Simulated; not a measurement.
## Sn wire along [100], 69 atoms a period, H-terminated: bands by functional

Aim: is the Sn wire along [100], 69 atoms a period, H-terminated a metal or a semiconductor?

Calculated with an electronic-structure code; DFT PBE, plane waves, PAW; relaxation of a wire's period; PAW set soft_1, in the first sound run; inputs show where later runs differ.

### 1. The structure

The cell holds 105 atoms: 69 Sn and 36 H. Cell: a = 28.771 Å, b = 28.771 Å, c = 6.650 Å, α = 90.0°, β = 90.0°, γ = 90.0°. Vacuum lies along a and b. The structure's axis is c.

### 2. Relaxation of atoms and period

Band widths follow the bond lengths, so the wire is relaxed first. The atoms and the third cell vector are free; the box across stays fixed as vacuum. A Fermi-Dirac smearing is set since the result may be a metal. The pressure printed is a third of the stress's trace over the whole box, vacuum included; only the stress along the axis is relaxed.

input.yaml reads:

```yaml
crystal:
  lattice:
    - [28.771, 0.0, 0.0]
    - [0.0, 28.771, 0.0]
    - [0.0, 0.0, 6.65]
  atoms:
    - { symbol: Sn, position: [0.15329196, 0.384427478, 0.0] }
    - { symbol: Sn, position: [0.15329196, 0.615562996, 0.0] }
    - { symbol: Sn, position: [0.268859719, 0.268859719, 0.0] }
    - { symbol: Sn, position: [0.268859719, 0.499995237, 0.0] }
    - { symbol: Sn, position: [0.268859719, 0.731130756, 0.0] }
    - { symbol: Sn, position: [0.384427478, 0.15329196, 0.0] }
    - { symbol: Sn, position: [0.384427478, 0.384427478, 0.0] }
    - { symbol: Sn, position: [0.384427478, 0.615562996, 0.0] }
    - { symbol: Sn, position: [0.384427478, 0.846698515, 0.0] }
    - { symbol: Sn, position: [0.499995237, 0.268859719, 0.0] }
    - { symbol: Sn, position: [0.499995237, 0.499995237, 0.0] }
    - { symbol: Sn, position: [0.499995237, 0.731130756, 0.0] }
    - { symbol: Sn, position: [0.615562996, 0.15329196, 0.0] }
    - { symbol: Sn, position: [0.615562996, 0.384427478, 0.0] }
    - { symbol: Sn, position: [0.615562996, 0.615562996, 0.0] }
    - { symbol: Sn, position: [0.615562996, 0.846698515, 0.0] }
    - { symbol: Sn, position: [0.731130756, 0.268859719, 0.0] }
    - { symbol: Sn, position: [0.731130756, 0.499995237, 0.0] }
    - { symbol: Sn, position: [0.731130756, 0.731130756, 0.0] }
    - { symbol: Sn, position: [0.846698515, 0.384427478, 0.0] }
    - { symbol: Sn, position: [0.846698515, 0.615562996, 0.0] }
    - { symbol: H, position: [0.118174551, 0.349310069, 0.151934281] }
    - { symbol: H, position: [0.118174551, 0.580445588, 0.151934281] }
    - { symbol: H, position: [0.23374231, 0.23374231, 0.151934281] }
    - { symbol: H, position: [0.349310069, 0.118174551, 0.151934281] }
    - { symbol: H, position: [0.419544887, 0.881815924, 0.151934281] }
    - { symbol: H, position: [0.580445588, 0.118174551, 0.151934281] }
    - { symbol: H, position: [0.650680405, 0.881815924, 0.151934281] }
    - { symbol: H, position: [0.766248165, 0.766248165, 0.151934281] }
    - { symbol: H, position: [0.881815924, 0.419544887, 0.151934281] }
[... 69 atom lines left out ...]
    - { symbol: H, position: [0.419544887, 0.118174551, 0.848065719] }
    - { symbol: H, position: [0.580445588, 0.881815924, 0.848065719] }
    - { symbol: H, position: [0.650680405, 0.118174551, 0.848065719] }
    - { symbol: H, position: [0.766248165, 0.23374231, 0.848065719] }
    - { symbol: H, position: [0.881815924, 0.349310069, 0.848065719] }
    - { symbol: H, position: [0.881815924, 0.580445588, 0.848065719] }
kpoints:
  mp_grid: { grid: [1, 1, 13] }
scf:
  occupations: { method: fermi_dirac, width: 0.05 }
hamiltonian:
  xc: pbe
  pseudopotentials: { kind: paw, paw: { folder: soft_1 } }
relax:
  cell: { fix: [a, b, alpha, beta, gamma] }
  max_steps: 45
  f_tol: 0.03
```

Command:

```bash
> dft run input.yaml --threads 16 --pin off --max-ram 61440MiB --backend cuda --events-out ev --progress --plain --runs-dir out --max-vram 78GiB
```

Numbers of over 12 decimals in the logs are rounded to 6 here.

What it wrote:

```text
Engine: dft, aarch64-unknown-linux-gnu
Pseudopotentials: kind: paw
Pseudopotential: Sn, paw, valence charge 14, recommended cutoff 420 eV (normal), soft_1/Sn.paw
Pseudopotential: H, paw, valence charge 1, recommended cutoff 420 eV (normal), soft_1/H.paw
Functional definition: PBE
  parameter kappa = 0.804
  parameter beta = 0.066725
  exchange = pbe_x(kappa = kappa, mu = beta*pi^2/3)
  correlation = pbe_c(beta = beta)
[...]
Crystal: 105 atoms, lattice volume = 5504.673 Å³
Basis set: ecut = 420 eV, 107459 PW (Γ), exchange–correlation on 400×400×90 points (8 copies of the dense FFT grid, shifted against one another)
Bands: 606, of which v1, the nominal top of the filled ones, is band 501 counted from 1 (500 counted from 0)
Symmetry: 8 space group operations
Space group: P-42m (ITA 111), of the structure as read, at distance tolerance 1.8e-4 Å
k-points: 7 of 13
Non-local potential: Sn, projectors of the file, l = 0: 2, l = 1: 2, l = 2: 2, l = 3: 1
Non-local potential: H, projectors of the file, l = 0: 2, l = 1: 1
PAW form: soft (Blöchl's): semilocal exchange-correlation on the pseudo side does not see the compensation charge
PAW one-centre angular grid: Sn, 590 points (default); XC on 64 Gauss nodes
PAW one-centre angular grid: H, 110 points (default); XC on 64 Gauss nodes
Initial density: superposition of atomic densities (neutral atoms: chi_scale 0, normalization atom)
Initial wavefunctions: pseudopotential atomic-orbital guess
[...]
Functional: x = pbe(κ = 0.804, μ = 0.219515), c = pbe(β = 0.066725)
SCF iter   1: F=—  HF=-416241.711479 eV  |F-HF|=—  |Δ(HF+E_count)|=         —  Δρ=2.64e-2  dr2=4.23e1  ethr=3.10e-3  ⟨swp⟩=6.4  Hψ=17720  notcnv=0  defer=174
preconditioner: auto → Resta (q_TF=auto, 2.054 Å⁻¹)  ε∞=1.7  [insulator: Δε(μ)=0.181 eV  Ē_g=18.712 eV  σ=0.050 eV  W_gap=0.71  n_scr=808 (ndim 8)  ℏωp=15.8 eV  f_vac=0.450  D(μ)=1.00/eV (n_scr^D=0)  ε∞_Penn≈1.7  vacuum switching on, ρ_ref=2.5e-2 e/Å³]
SCF iter   2: F=—  HF=-416234.325579 eV  |F-HF|=—  |Δ(HF+E_count)|=    7.39e0  Δρ=1.03e-2  dr2=2.55e1  ethr=3.10e-3  ⟨swp⟩=2.1  Hψ=5630  notcnv=0  defer=616
[...]
SCF iter  13: F=-416231.220171 eV  HF=-416231.220171 eV  |F-HF|=3.38e-9  |Δ(HF+E_count)|=   1.12e-8  Δρ=6.81e-7  dr2=2.59e-8  ethr=9.98e-12  ⟨swp⟩=3.0  Hψ=12873  notcnv=0
SCF 1 converged in 13 iterations: F = -416231.220171 eV  dr2 = 2.59e-8
  greatest PAW one-centre occupation: 0.991 electrons in one spin orbital (limit 2), on the Sn atom at site 19 (counted from 0), in its partial waves of l = 2
relax step   1: F+E_penalty+E_count = -416231.22017134 eV  Δ(F+E_penalty+E_count) = +0.000e0 eV  max|allowed force component| = 1.652e-1 eV/Å  Δτ_max = 0.0000 Å  P = -0.263 GPa  Ω = 5504.673 Å³  fix = [a, b, alpha, beta, gamma]  reactions: a -0.279, b -0.279 GPa  (13 SCF iters, dr2 threshold 1.00e-7 eV, accepted)
[...]
Crystal: 105 atoms, lattice volume = 5478.988 Å³
Basis set: ecut = 420 eV, 106971 PW (Γ), exchange–correlation on 400×400×90 points (8 copies of the dense FFT grid, shifted against one another)
[...]
preconditioner: auto → Resta (q_TF=auto, 2.056 Å⁻¹)  ε∞=1.7  [insulator: Δε(μ)=0.582 eV  Ē_g=18.888 eV  σ=0.050 eV  W_gap=0.99  n_scr=808 (ndim 8)  ℏωp=15.9 eV  f_vac=0.487  D(μ)=0.03/eV (n_scr^D=0)  ε∞_Penn≈1.7  vacuum switching on, ρ_ref=2.6e-2 e/Å³]
[...]
SCF 2 converged in 9 iterations: F = -416230.956915 eV  dr2 = 3.86e-7
  greatest PAW one-centre occupation: 0.991 electrons in one spin orbital (limit 2), on the Sn atom at site 66 (counted from 0), in its partial waves of l = 2
relax step   2: F+E_penalty+E_count = -416230.95691518 eV  Δ(F+E_penalty+E_count) = +2.633e-1 eV  max|allowed force component| = 7.508e-1 eV/Å  Δτ_max = 0.1940 Å  P = +0.235 GPa  Ω = 5478.988 Å³  energy of the carried Pulay correction = +2.081e-3 eV  fix = [a, b, alpha, beta, gamma]  (9 SCF iters, dr2 threshold 1.71e-6 eV, rejected (line search))
[...]
Crystal: 105 atoms, lattice volume = 5498.122 Å³
[...]
SCF 3 converged in 14 iterations: F = -416231.479230 eV  dr2 = 6.97e-11
[...]
relax step   3: F+E_penalty+E_count = -416231.47923033 eV  Δ(F+E_penalty+E_count) = -2.591e-1 eV  max|allowed force component| = 5.066e-2 eV/Å  Δτ_max = 0.0944 Å  P = -0.087 GPa  Ω = 5498.122 Å³  energy of the carried Pulay correction = +5.300e-4 eV  fix = [a, b, alpha, beta, gamma]  reactions: a -0.106, b -0.106 GPa  (14 SCF iters, accepted)
[...]
relax step   4: F+E_penalty+E_count = -416231.54817120 eV  Δ(F+E_penalty+E_count) = -6.894e-2 eV  max|allowed force component| = 4.496e-2 eV/Å  Δτ_max = 0.0967 Å  P = -0.022 GPa  Ω = 5507.606 Å³  energy of the carried Pulay correction = -2.370e-4 eV  fix = [a, b, alpha, beta, gamma]  reactions: a -0.024, b -0.024 GPa  (10 SCF iters, dr2 threshold 1.60e-7 eV, accepted)
[...]
relax step   5: F+E_penalty+E_count = -416231.60136165 eV  Δ(F+E_penalty+E_count) = -5.319e-2 eV  max|allowed force component| = 3.541e-2 eV/Å  Δτ_max = 0.0893 Å  P = -0.010 GPa  Ω = 5510.357 Å³  energy of the carried Pulay correction = -4.592e-4 eV  fix = [a, b, alpha, beta, gamma]  reactions: a -0.011, b -0.011 GPa  (10 SCF iters, dr2 threshold 1.26e-7 eV, accepted)
[...]
relax step   6: F+E_penalty+E_count = -416231.66147748 eV  Δ(F+E_penalty+E_count) = -6.012e-2 eV  max|allowed force component| = 2.014e-2 eV/Å  Δτ_max = 0.1621 Å  P = -0.002 GPa  Ω = 5505.226 Å³  energy of the carried Pulay correction = -4.466e-5 eV  fix = [a, b, alpha, beta, gamma]  reactions: a -0.004, b -0.004 GPa  (9 SCF iters, dr2 threshold 7.84e-8 eV, accepted)
[...]
relax step   7: F+E_penalty+E_count = -416231.67077787 eV  Δ(F+E_penalty+E_count) = -9.300e-3 eV  max|allowed force component| = 1.178e-1 eV/Å  Δτ_max = 0.1511 Å  P = -0.021 GPa  Ω = 5503.148 Å³  energy of the carried Pulay correction = +1.233e-4 eV  fix = [a, b, alpha, beta, gamma]  reactions: a -0.021, b -0.021 GPa  (13 SCF iters, accepted)
[...]
relax step   8: F+E_penalty+E_count = -416231.67951640 eV  Δ(F+E_penalty+E_count) = -8.739e-3 eV  max|allowed force component| = 1.218e-2 eV/Å  Δτ_max = 0.0204 Å  P = +0.005 GPa  Ω = 5503.692 Å³  energy of the carried Pulay correction = +7.934e-5 eV  fix = [a, b, alpha, beta, gamma]  reactions: a +0.005, b +0.005 GPa  (7 SCF iters, dr2 threshold 8.68e-7 eV, accepted)
[...]
relax step   9: F+E_penalty+E_count = -416231.67942683 eV  Δ(F+E_penalty+E_count) = +8.956e-5 eV  max|allowed force component| = 1.216e-2 eV/Å  Δτ_max = 0.0000 Å  P = +0.005 GPa  Ω = 5503.692 Å³  fix = [a, b, alpha, beta, gamma]  reactions: a +0.006, b +0.006 GPa  stress off target by 4.28e-3 GPa on what of the cell is left free  SCF on the basis re-selected at this cell (its energy is not comparable with the rows above)  (8 SCF iters)
[...]
- { symbol: H, position: [0.119680, 0.534079, 0.352652] }
    - { symbol: H, position: [0.465921, 0.880320, 0.352652] }
    - { symbol: H, position: [0.534079, 0.119680, 0.352652] }
    - { symbol: H, position: [0.880320, 0.465921, 0.352652] }
    - { symbol: H, position: [0.177776, 0.706881, 0.396654] }
    - { symbol: H, position: [0.293119, 0.822224, 0.396654] }
    - { symbol: H, position: [0.706881, 0.177776, 0.396654] }
    - { symbol: H, position: [0.822224, 0.293119, 0.396654] }
    - { symbol: Sn, position: [0.155937, 0.500000, 0.500000] }
    - { symbol: Sn, position: [0.269351, 0.385218, 0.500774] }
    - { symbol: Sn, position: [0.269351, 0.614782, 0.499226] }
    - { symbol: Sn, position: [0.385218, 0.269351, 0.500774] }
    - { symbol: Sn, position: [0.384543, 0.500000, 0.500000] }
    - { symbol: Sn, position: [0.385218, 0.730649, 0.499226] }
    - { symbol: Sn, position: [0.500000, 0.155937, 0.500000] }
    - { symbol: Sn, position: [0.500000, 0.384543, 0.500000] }
    - { symbol: Sn, position: [0.500000, 0.615457, 0.500000] }
    - { symbol: Sn, position: [0.500000, 0.844063, 0.500000] }
    - { symbol: Sn, position: [0.614782, 0.269351, 0.499226] }
    - { symbol: Sn, position: [0.615457, 0.500000, 0.500000] }
    - { symbol: Sn, position: [0.614782, 0.730649, 0.500774] }
    - { symbol: Sn, position: [0.730649, 0.385218, 0.499226] }
    - { symbol: Sn, position: [0.730649, 0.614782, 0.500774] }
    - { symbol: Sn, position: [0.844063, 0.500000, 0.500000] }
    - { symbol: H, position: [0.177776, 0.293119, 0.603346] }
    - { symbol: H, position: [0.293119, 0.177776, 0.603346] }
    - { symbol: H, position: [0.706881, 0.822224, 0.603346] }
    - { symbol: H, position: [0.822224, 0.706881, 0.603346] }
    - { symbol: H, position: [0.119680, 0.465921, 0.647348] }
    - { symbol: H, position: [0.465921, 0.119680, 0.647348] }
    - { symbol: H, position: [0.534079, 0.880320, 0.647348] }
    - { symbol: H, position: [0.880320, 0.534079, 0.647348] }
    - { symbol: Sn, position: [0.212587, 0.328425, 0.753835] }
    - { symbol: Sn, position: [0.211811, 0.557791, 0.750000] }
    - { symbol: Sn, position: [0.328425, 0.212587, 0.753835] }
    - { symbol: Sn, position: [0.327028, 0.442321, 0.751144] }
    - { symbol: Sn, position: [0.326693, 0.673307, 0.747451] }
    - { symbol: Sn, position: [0.442321, 0.327028, 0.751144] }
    - { symbol: Sn, position: [0.442292, 0.557708, 0.749641] }
    - { symbol: Sn, position: [0.442209, 0.788189, 0.750000] }
    - { symbol: Sn, position: [0.557791, 0.211811, 0.750000] }
    - { symbol: Sn, position: [0.557708, 0.442292, 0.749641] }
    - { symbol: Sn, position: [0.557679, 0.672972, 0.751144] }
    - { symbol: Sn, position: [0.673307, 0.326693, 0.747451] }
    - { symbol: Sn, position: [0.672972, 0.557679, 0.751144] }
    - { symbol: Sn, position: [0.671575, 0.787413, 0.753835] }
    - { symbol: Sn, position: [0.788189, 0.442209, 0.750000] }
    - { symbol: Sn, position: [0.787413, 0.671575, 0.753835] }
    - { symbol: H, position: [0.110586, 0.407480, 0.904929] }
    - { symbol: H, position: [0.130906, 0.659613, 0.807045] }
    - { symbol: H, position: [0.235555, 0.764445, 0.856870] }
    - { symbol: H, position: [0.340387, 0.869094, 0.807045] }
    - { symbol: H, position: [0.407480, 0.110586, 0.904929] }
    - { symbol: H, position: [0.592520, 0.889414, 0.904929] }
    - { symbol: H, position: [0.659613, 0.130906, 0.807045] }
    - { symbol: H, position: [0.764445, 0.235555, 0.856870] }
    - { symbol: H, position: [0.869094, 0.340387, 0.807045] }
    - { symbol: H, position: [0.889414, 0.592520, 0.904929] }
```

Run time: 79 s. Hardware: 1 × NVIDIA GB200 with 16 threads of Arm Neoverse V2, shared host; peak memory 2.4 GiB.

Relaxation path:

```
step  energy less that of the first step (eV)  largest force component (eV/Å)  pressure (GPa)  volume (Å³)
   1                                   0.0000                          0.1652           -0.26      5504.67
   2                                   0.2633                          0.7508            0.24      5478.99
   3                                  -0.2591                          0.0507           -0.09      5498.12
   4                                  -0.3280                          0.0450           -0.02      5507.61
   5                                  -0.3812                          0.0354           -0.01      5510.36
   6                                  -0.4413                          0.0201            0.00      5505.23
   7                                  -0.4506                          0.1178           -0.02      5503.15
   8                                  -0.4593                          0.0122            0.01      5503.69
   9                                  -0.4593                          0.0122            0.01      5503.69
```

Relaxation step 2 was tried and not accepted.

Forces are held to the 8 operations that the run works with; a distortion that breaks them can't arise in this run.

```
cell as run  before  after  change
      c (Å)   6.650  6.649  -0.0 %
```

The atoms that moved most (Å, along periodic axes as changes of fractional coordinates times the final cell, across vacuum about the mean position):

```
atom      dx      dy      dz  length
H100  -0.347  -0.218   0.378   0.558
 H96  -0.218  -0.347   0.378   0.558
 H26  -0.347   0.218  -0.378   0.558
 H30   0.218  -0.347  -0.378   0.558
 H23  -0.218   0.347  -0.378   0.558
 H27   0.347  -0.218  -0.378   0.558
H105   0.218   0.347   0.378   0.558
H101   0.347   0.218   0.378   0.558
```

This step gave:

```
energy at zero smearing    : -416231.6791 eV
cell length along the wire : 6.649 Å
```

The cell's length comes to 6.649 Å with spin left out.

[end of part 1 of 2]

[Logs are printed without paths, hosts, clocks, repeated set-up lines and the standing remarks that a program may print on its own settings, such as how far it seeks lower states.]

[Hosts, paths, dates, database ids (printed as entryN), source tags and the programs' standing remarks are cut or masked in the printed files.]
